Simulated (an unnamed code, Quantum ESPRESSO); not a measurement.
# STM maps of Zr2CCl2 MXene, 1 layer, part 2 of 4

Aim: filled- and empty-state images of Zr2CCl2 MXene, 1 layer in the Tersoff-Hamann picture.

Quantum ESPRESSO 7.5; plane-wave DFT, LDA, GBRV ultrasoft pseudopotentials; geometry and cross-check by the unnamed code with PAW datasets.

So far. Step 2 (Geometry from the unnamed code): The relaxation lowers the energy by 18 meV an atom.

## (3) Ground state

Both faces are alike, so no dipole correction is needed.

Level of this step: plane-wave DFT, LDA, GBRV ultrasoft pseudopotentials (Quantum ESPRESSO 7.5).

The input, scf.in:

```
&control
  prefix = 'scf'
  outdir = './out'
  pseudo_dir = './pseudo'
  calculation = 'scf'
  tprnfor = .true.
/
&system
  ibrav = 0
  nat = 5
  ntyp = 3
  ecutwfc = 40
  ecutrho = 200
  occupations = 'smearing'
  smearing = 'gaussian'
  degauss = 0.01
/
&electrons
  conv_thr = 1e-07
  mixing_beta = 0.4
  electron_maxstep = 120
  mixing_mode = 'local-TF'
/
ATOMIC_SPECIES
  Cl  35.4500  cl_lda_v1.4.uspp.F.UPF
  Zr  91.2240  zr_lda_v1.uspp.F.UPF
  C   12.0110  c_lda_v1.2.uspp.F.UPF
CELL_PARAMETERS angstrom
  3.28899999997285 0.00000000000000 0.00000000000000
  -1.64449999998643 2.84835755302351 0.00000000000000
  0.00000000000000 0.00000000000000 22.13283851450000
ATOMIC_POSITIONS crystal
  Cl  0.333333333333 0.666666666667 0.360007310961
  Zr  0.666666666667 0.333333333333 0.443483018278
  C   0.000000000000 -0.000000000000 0.500000000000
  Zr  0.333333333333 0.666666666667 0.556516981722
  Cl  0.666666666667 0.333333333333 0.639992689039
K_POINTS automatic
  12 12 1 0 0 0
```

On the command line:

```
> OMP_NUM_THREADS=1 mpirun -n 4 pw.x -nk 4 -in scf.in > scf.out
```

What it wrote:

```text
Program PWSCF v.7.5 starts
[citation notice left out]

     Parallel version (MPI & OpenMP), running on       4 processor cores
     Number of MPI processes:                 4
     Threads/MPI process:                     1

     MPI processes distributed on     1 nodes
[...]
Current dimensions of program PWSCF are:
     Max number of different atomic species (ntypx) = 10
     Max number of k-points (npk) =  40000
     Max angular momentum in pseudopotentials (lmaxx) =  4
     Message from routine setup:
     using ibrav=0 with symmetry is DISCOURAGED, use correct ibrav instead

     K-points division:     npool     =       4
     Subspace diagonalization in iterative solution of the eigenvalue problem:
     a serial algorithm will be used

     G-vector sticks info
     --------------------
     sticks:   dense  smooth     PW     G-vecs:    dense   smooth      PW
     Sum         517     433    121                66429    47965    7965

     Using Slab Decomposition

     bravais-lattice index     =            0
     lattice parameter (alat)  =       6.2153  a.u.
     unit-cell volume          =    1399.2396 (a.u.)^3
     number of atoms/cell      =            5
     number of atomic types    =            3
     number of electrons       =        42.00
     number of Kohn-Sham states=           25
     kinetic-energy cutoff     =      40.0000  Ry
     charge density cutoff     =     200.0000  Ry
     scf convergence threshold =      1.0E-07
     mixing beta               =       0.4000
     number of iterations used =            8  local-TF  mixing
     Exchange-correlation= SLA  PZ   NOGX NOGC
                           (   1   1   0   0   0   0   0)

     celldm(1)=   6.215309  celldm(2)=   0.000000  celldm(3)=   0.000000
     celldm(4)=   0.000000  celldm(5)=   0.000000  celldm(6)=   0.000000

     crystal axes: (cart. coord. in units of alat)
               a(1) = (   1.000000   0.000000   0.000000 )
               a(2) = (  -0.500000   0.866025   0.000000 )
               a(3) = (   0.000000   0.000000   6.729352 )

     reciprocal axes: (cart. coord. in units 2 pi/alat)
               b(1) = (  1.000000  0.577350 -0.000000 )
               b(2) = (  0.000000  1.154701  0.000000 )
               b(3) = (  0.000000 -0.000000  0.148603 )

     PseudoPot. # 1 for Cl read from file:
     ./pseudo/cl_lda_v1.4.uspp.F.UPF
     Pseudo is Ultrasoft + core correction, Zval =  7.0
     Generated by new atomic code, or converted to UPF format
     Using radial grid of  909 points,  6 beta functions with:
                l(1) =   0
                l(2) =   0
                l(3) =   1
                l(4) =   1
                l(5) =   2
                l(6) =   2
     Q(r) pseudized with  8 coefficients,  rinner =    1.300   1.300   1.300
                                                       1.300   1.300

     PseudoPot. # 2 for Zr read from file:
     ./pseudo/zr_lda_v1.uspp.F.UPF
     Pseudo is Ultrasoft + core correction, Zval = 12.0
     Generated by new atomic code, or converted to UPF format
     Using radial grid of  887 points,  6 beta functions with:
                l(1) =   0
                l(2) =   0
                l(3) =   1
                l(4) =   1
                l(5) =   2
                l(6) =   2
     Q(r) pseudized with  6 coefficients,  rinner =    1.200   1.200   1.200
                                                       1.200   1.200

     PseudoPot. # 3 for C  read from file:
     ./pseudo/c_lda_v1.2.uspp.F.UPF
     Pseudo is Ultrasoft + core correction, Zval =  4.0
     Generated by new atomic code, or converted to UPF format
     Using radial grid of  721 points,  4 beta functions with:
                l(1) =   0
                l(2) =   0
                l(3) =   1
                l(4) =   1
     Q(r) pseudized with  8 coefficients,  rinner =    1.100   1.100   1.100

     atomic species   valence    mass     pseudopotential
     Cl                7.00    35.45000     Cl( 1.00)
     Zr               12.00    91.22400     Zr( 1.00)
     C                 4.00    12.01100     C ( 1.00)

     12 Sym. Ops., with inversion, found

   Cartesian axes

     site n.     atom                  positions (alat units)
         1        Cl     tau(   1) = (  -0.0000000   0.5773503   2.4226159  )
         2        Zr     tau(   2) = (   0.5000000   0.2886751   2.9843533  )
         3        C      tau(   3) = (   0.0000000   0.0000000   3.3646760  )
         4        Zr     tau(   4) = (  -0.0000000   0.5773503   3.7449986  )
         5        Cl     tau(   5) = (   0.5000000   0.2886751   4.3067360  )

     number of k points=    19  Gaussian smearing, width (Ry)=  0.0100
                       cart. coord. in units 2pi/alat
        k(    1) = (   0.0000000   0.0000000   0.0000000), wk =   0.0138889
        k(    2) = (   0.0000000   0.0962250   0.0000000), wk =   0.0833333
        k(    3) = (   0.0000000   0.1924501   0.0000000), wk =   0.0833333
        k(    4) = (   0.0000000   0.2886751   0.0000000), wk =   0.0833333
        k(    5) = (   0.0000000   0.3849002   0.0000000), wk =   0.0833333
        k(    6) = (   0.0000000   0.4811252   0.0000000), wk =   0.0833333
        k(    7) = (   0.0000000  -0.5773503   0.0000000), wk =   0.0416667
        k(    8) = (   0.0833333   0.1443376   0.0000000), wk =   0.0833333
        k(    9) = (   0.0833333   0.2405626   0.0000000), wk =   0.1666667
        k(   10) = (   0.0833333   0.3367877   0.0000000), wk =   0.1666667
[...]
k(   19) = (   0.3333333   0.5773503   0.0000000), wk =   0.0277778

     Dense  grid:    66429 G-vectors     FFT dimensions: (  27,  27, 192)

     Smooth grid:    47965 G-vectors     FFT dimensions: (  25,  25, 180)

     Initial potential from superposition of free atoms

     starting charge      41.9964, renormalised to      42.0000

     negative rho (up, down):  1.506E-01 0.000E+00
     Starting wfcs are   38 randomized atomic wfcs

     Self-consistent Calculation

     iteration #  1     ecut=    40.00 Ry     beta= 0.40
     Davidson diagonalization with overlap
     ethr =  1.00E-02,  avg # of iterations =  2.0

     negative rho (up, down):  1.501E-01 0.000E+00

     total energy              =    -277.34113436 Ry
     estimated scf accuracy    <       1.54133923 Ry

     iteration #  2     ecut=    40.00 Ry     beta= 0.40
[...]
negative rho (up, down):  1.513E-01 0.000E+00

[...]
total energy              =    -277.19479287 Ry
     estimated scf accuracy    <       0.76856026 Ry

     iteration #  3     ecut=    40.00 Ry     beta= 0.40
[...]
negative rho (up, down):  1.550E-01 0.000E+00

[...]
total energy              =    -277.27300745 Ry
     estimated scf accuracy    <       0.17834101 Ry

     iteration #  4     ecut=    40.00 Ry     beta= 0.40
[...]
negative rho (up, down):  1.585E-01 0.000E+00

[...]
total energy              =    -277.25874831 Ry
     estimated scf accuracy    <       0.09620337 Ry

     iteration #  5     ecut=    40.00 Ry     beta= 0.40
[...]
negative rho (up, down):  1.570E-01 0.000E+00

[...]
total energy              =    -277.27500697 Ry
     estimated scf accuracy    <       0.01442984 Ry

     iteration #  6     ecut=    40.00 Ry     beta= 0.40
[...]
negative rho (up, down):  1.528E-01 0.000E+00

[...]
total energy              =    -277.26725658 Ry
     estimated scf accuracy    <       0.02225376 Ry

     iteration #  7     ecut=    40.00 Ry     beta= 0.40
[...]
negative rho (up, down):  1.528E-01 0.000E+00

[...]
total energy              =    -277.27366962 Ry
     estimated scf accuracy    <       0.01300507 Ry

     iteration #  8     ecut=    40.00 Ry     beta= 0.40
[...]
negative rho (up, down):  1.531E-01 0.000E+00

[...]
total energy              =    -277.27032995 Ry
     estimated scf accuracy    <       0.00860893 Ry

     iteration #  9     ecut=    40.00 Ry     beta= 0.40
[...]
negative rho (up, down):  1.594E-01 0.000E+00

[...]
total energy              =    -277.27216146 Ry
     estimated scf accuracy    <       0.00146409 Ry

     iteration # 10     ecut=    40.00 Ry     beta= 0.40
[...]
negative rho (up, down):  1.565E-01 0.000E+00

[...]
total energy              =    -277.26925511 Ry
     estimated scf accuracy    <       0.00527368 Ry

     iteration # 11     ecut=    40.00 Ry     beta= 0.40
[...]
negative rho (up, down):  1.582E-01 0.000E+00

[...]
total energy              =    -277.27248651 Ry
     estimated scf accuracy    <       0.01317178 Ry

     iteration # 12     ecut=    40.00 Ry     beta= 0.40
[...]
negative rho (up, down):  1.547E-01 0.000E+00

[...]
total energy              =    -277.26959017 Ry
     estimated scf accuracy    <       0.00653311 Ry

     iteration # 13     ecut=    40.00 Ry     beta= 0.40
[...]
negative rho (up, down):  1.552E-01 0.000E+00

[...]
total energy              =    -277.27136983 Ry
     estimated scf accuracy    <       0.00222806 Ry

     iteration # 14     ecut=    40.00 Ry     beta= 0.40
[...]
negative rho (up, down):  1.545E-01 0.000E+00

[...]
total energy              =    -277.27159453 Ry
     estimated scf accuracy    <       0.00005816 Ry

     iteration # 15     ecut=    40.00 Ry     beta= 0.40
[...]
negative rho (up, down):  1.541E-01 0.000E+00

[...]
total energy              =    -277.27162466 Ry
     estimated scf accuracy    <       0.00020639 Ry

     iteration # 16     ecut=    40.00 Ry     beta= 0.40
[...]
negative rho (up, down):  1.541E-01 0.000E+00

[...]
total energy              =    -277.27163901 Ry
     estimated scf accuracy    <       0.00001319 Ry

     iteration # 17     ecut=    40.00 Ry     beta= 0.40
[...]
negative rho (up, down):  1.541E-01 0.000E+00

[...]
total energy              =    -277.27164203 Ry
     estimated scf accuracy    <       0.00000016 Ry

     iteration # 18     ecut=    40.00 Ry     beta= 0.40
[...]
negative rho (up, down):  1.541E-01 0.000E+00

[...]
End of self-consistent calculation

          k = 0.0000 0.0000 0.0000 (  6037 PWs)   bands (ev):

   -46.8379 -46.7395 -25.4261 -24.7836 -24.6542 -24.6542 -24.5774 -24.5774
   -14.9996 -14.9378  -8.5652  -4.5509  -3.4028  -1.9381  -1.9381  -1.7376
    -1.3822  -1.3822  -0.2291  -0.2291   2.0600   2.4678   2.4678   4.4515
     4.6242

          k = 0.0000 0.0962 0.0000 (  5995 PWs)   bands (ev):

   -46.8313 -46.7358 -25.4098 -24.8091 -24.6800 -24.6710 -24.6227 -24.5822
   -14.9487 -14.8953  -8.5064  -4.4221  -3.5170  -1.9573  -1.9142  -1.9090
    -1.4752  -1.4329  -0.5770  -0.3189   2.0504   2.3243   2.6270   4.1676
     4.4364

          k = 0.0000 0.1925 0.0000 (  5979 PWs)   bands (ev):

   -46.8128 -46.7258 -25.3671 -24.9172 -24.7520 -24.7135 -24.6996 -24.5985
   -14.8098 -14.7769  -8.3602  -4.1065  -3.6809  -2.5590  -2.2418  -1.8928
    -1.5767  -1.5354  -1.1016  -0.4735   1.4810   2.5887   3.0692   3.9041
     4.5328

          k = 0.0000 0.2887 0.0000 (  5971 PWs)   bands (ev):

   -46.7866 -46.7131 -25.3215 -25.0880 -24.8911 -24.7673 -24.7162 -24.6243
   -14.6196 -14.6094  -8.1946  -3.8896  -3.5852  -3.3115  -3.0578  -1.9762
    -1.7650  -1.5257  -1.3049  -0.5255   0.8141   3.0668   3.7255   3.9288
     4.4703

          k = 0.0000 0.3849 0.0000 (  5967 PWs)   bands (ev):

   -46.7587 -46.7018 -25.3397 -25.2371 -24.9763 -24.8181 -24.7325 -24.6522
   -14.4355 -14.4261  -8.0586  -4.0921  -3.9762  -3.6778  -3.2454  -2.1590
    -1.9259  -1.5156  -1.3528  -0.4793   0.2740   3.7294   4.1406   4.4919
     4.5752

          k = 0.0000 0.4811 0.0000 (  5973 PWs)   bands (ev):

   -46.7361 -46.6956 -25.4337 -25.3164 -24.9699 -24.8541 -24.7552 -24.6735
   -14.3026 -14.2821  -7.9613  -4.7039  -4.4512  -3.4663  -3.1182  -2.3162
    -2.0370  -1.8058  -1.0828  -0.4258  -0.0773   4.0750   4.6071   5.2299
     5.2738

[...]
the Fermi energy is     2.1489 ev

!    total energy              =    -277.27164212 Ry
     estimated scf accuracy    <          7.1E-09 Ry
     smearing contrib. (-TS)   =      -0.00131549 Ry
     internal energy E=F+TS    =    -277.27032663 Ry

     The total energy is F=E-TS. E is the sum of the following terms:
     one-electron contribution =   -2130.19690236 Ry
     hartree contribution      =    1069.53948166 Ry
     xc contribution           =     -58.13029926 Ry
     ewald contribution        =     841.51739333 Ry

     convergence has been achieved in  18 iterations

     negative rho (up, down):  1.541E-01 0.000E+00

     Forces acting on atoms (cartesian axes, Ry/au):

     atom    1 type  1   force =     0.00000000    0.00000000    0.02228236
     atom    2 type  2   force =    -0.00000000    0.00000000    0.00112655
     atom    3 type  3   force =    -0.00000000    0.00000000    0.00000000
     atom    4 type  2   force =     0.00000000    0.00000000   -0.00112655
     atom    5 type  1   force =     0.00000000    0.00000000   -0.02228236

     Total force =     0.031552     Total SCF correction =     0.000192

[...]
=------------------------------------------------------------------------------=
   JOB DONE.
=------------------------------------------------------------------------------=
```

Read from the output:

| Property | Result |
| --- | --- |
| free energy | -3772.4729 eV |
| energy at zero smearing | -3772.4639 eV |
| Fermi energy | 2.149 eV |

## (4) Electrostatic potential

The electrostatic potential (plot_num = 11) is written and averaged over planes.

The input, pot.in:

```
&inputpp
  prefix = 'scf'
  outdir = './out'
  filplot = 'pot.dat'
  plot_num = 11
/
```

On the command line:

```
> OMP_NUM_THREADS=1 mpirun -n 4 pp.x -in pot.in > pot.out
```

What it wrote:

```text
[banner, memory and clock lines left out]
Program POST-PROC v.7.5 starts

          URL

     ./out/scf.save/

     IMPORTANT: XC functional enforced from input :
     Exchange-correlation= PZ
                           (   1   1   0   0   0   0   0)
     Any further DFT definition will be discarded
     Please, verify this is what you really want

     negative rho (up, down):  1.541E-01 0.000E+00

     Calling punch_plot, plot_num =  11
     Writing data to file  pot.dat
     Message from routine chdens:
     namelist plot not found or invalid, exiting
```

Numbers from this step:

* work function of the upper face: 4.594 eV
* slope of the potential above: 2.64e-5 eV/Å
* upper vacuum line continued to the top atoms, over the Fermi level: 4.594 eV
* work function of the lower face: 4.594 eV
* slope of the potential below: -1.81e-5 eV/Å
* lower vacuum line continued to the bottom atoms, over the Fermi level: 4.594 eV

The potential energy, planar mean oscillates, so the rows of the table below give means over windows of 1 Å about each position, cut where the curve ends. Its maxima inside the range that stand out by 2 % of the span (Å: eV): 8.8: -3.44, 10.7: -7.42, 11.4: -7.42, 13.4: -3.44. Its minima: 8.0: -15.4, 9.8: -25.8, 11.1: -8.84, 12.3: -25.8, 14.2: -15.4.

Electrostatic potential energy of an electron; zero at the Fermi level. Table of potential energy, planar mean by z; means over each step:

z (Å), potential energy, planar mean (eV) and a bar from the least value:
```
        0        4.6 ##############################
        1        4.6 ##############################
        2        4.6 ##############################
        3        4.6 ##############################
        4        4.6 ##############################
        5        4.6 ##############################
        6        4.5 ##############################
        7        1.8 ###########################
        8      -11.3 ###########
        9       -8.2 ##############
       10      -20.0 
       11       -8.1 ###############
       12      -18.2 ##
       13      -10.4 ############
       14      -11.0 ###########
       15        0.3 #########################
       16        4.4 ##############################
       17        4.6 ##############################
       18        4.6 ##############################
       19        4.6 ##############################
       20        4.6 ##############################
       21        4.6 ##############################
       22        4.6 ##############################
```

The vacuum is flat to 0.1 meV/Å, so its level is well defined. Inside the slab the curve depends on the local part of the pseudopotentials; only the vacuum level has a meaning of its own.

[end of part 2 of 4]

[Logs are printed without paths, hosts, clocks, repeated set-up lines and the standing remarks that a program may print on its own settings, such as how far it seeks lower states.]

[Hosts, paths, dates, database ids (printed as entryN), source tags and the programs' standing remarks are cut or masked in the printed files.]

[Maps of the electrostatic potential energy from the unnamed code leave out the sawtooth potential of an applied field or a dipole correction, so their vacuum need not be flat; planar profiles and work functions include it.]
